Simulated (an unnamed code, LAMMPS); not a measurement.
**What do other settings change for amorphous Si (100 atoms)?**

Density of this cell: 2.26 g/cm³. The cell holds 100 atoms: 100 Si. Cell: a = 12.727 Å, b = 12.727 Å, c = 12.727 Å, α = 90.0°, β = 90.0°, γ = 90.0°. 100 atoms (100 Si) placed at random at 2.26 g/cm³, melted at 2500 K for 10 ps at fixed volume with the EDIP (Justo, Bazant, Kaxiras, Bulatov and Yip, Phys. Rev. B 58, 2539 (1998)). Quenched from 2500 K to 700 K at 500 K/ps and fixed volume, annealed at 700 K for 50 ps, held 5 ps.

Geometry: as built.

Reference run: Kohn-Sham DFT, PBE, PAW (set soft_2), plane waves (unnamed code), cutoff 420 eV, Γ point, gaussian smearing of 0.05 eV.

| Property | Result |
| --- | --- |
| r.m.s. force component | 0.702 eV/Å |
| pressure | -0.9888 GPa |
| spacing of highest filled and lowest empty level | 0.0782 eV |
| SCF cycles | 9 |
| time | 24 s on 4 threads of Arm Neoverse V2, shared host |

**Question.** The same geometry is run again with each of these changes. How far do the results move, and how long does each run take?
- support functions high
- functional r2SCAN (500 eV)
- functional RPBE
- functional revPBE
- support functions medium
- cutoff 600 eV

Each row is set against the plane-wave reference (Kohn-Sham DFT, PBE, PAW (set soft_2), plane waves; r.m.s. force component 0.702 eV/Å). Energies are set beside the reference only for runs with its functional, potentials and electron count. The program adds a Pulay correction for the finite basis to its stress, so pressure follows the cutoff otherwise than in a code without one. Times are for 4 threads of Arm Neoverse V2, shared host. The reference's time includes ELF and grids, which some other runs skip.

| run | Δ force, r.m.s. (meV/Å) | share of r.m.s. force (%) | Δ energy (meV/atom) | Δ pressure (GPa) | cycles | time | host memory (GiB) |
| --- | --- | --- | --- | --- | --- | --- | --- |
| reference | - | - | - | - | 9 | 24 s | 2.1 |
| support functions high | 0.085 | 0.0122 | -0.261 | -0.0021 | 15 | 3 min | 4.0 |
| functional r2SCAN (500 eV) | 100 | 14.3 | - | -1.15 | 12 | 62 s | 4.7 |
| functional RPBE | 16.5 | 2.35 | - | 1.32 | 9 | 21 s | 2.1 |
| functional revPBE | 12.5 | 1.78 | - | 0.981 | 10 | 22 s | 2.1 |
| support functions medium | 0.366 | 0.0521 | -0.245 | 0.0068 | 11 | 66 s | 2.2 |
| cutoff 600 eV | 0.063 | 0.009 | -0.207 | -0.0011 | 9 | 34 s | 3.2 |

Among the changes of functional, dispersion, potentials or spin set against this reference, functional r2SCAN (500 eV) moves the forces most, by 100 meV/Å r.m.s. (14 %). Among numerical settings the force difference runs from 0.063 meV/Å (cutoff 600 eV) to 0.37 meV/Å (support functions medium). At 100 atoms the fastest of the runs at a preset level, support functions medium, takes roughly 2.8 times the time of plane waves (whose run also made extra analyses, so the like-for-like ratio is larger), in 11 SCF cycles against 9. Differences between support functions and plane waves include what basis error the plane-wave run still has. 

[Hosts, paths, dates, database ids (printed as entryN), source tags and the programs' standing remarks are cut or masked in the printed files.]
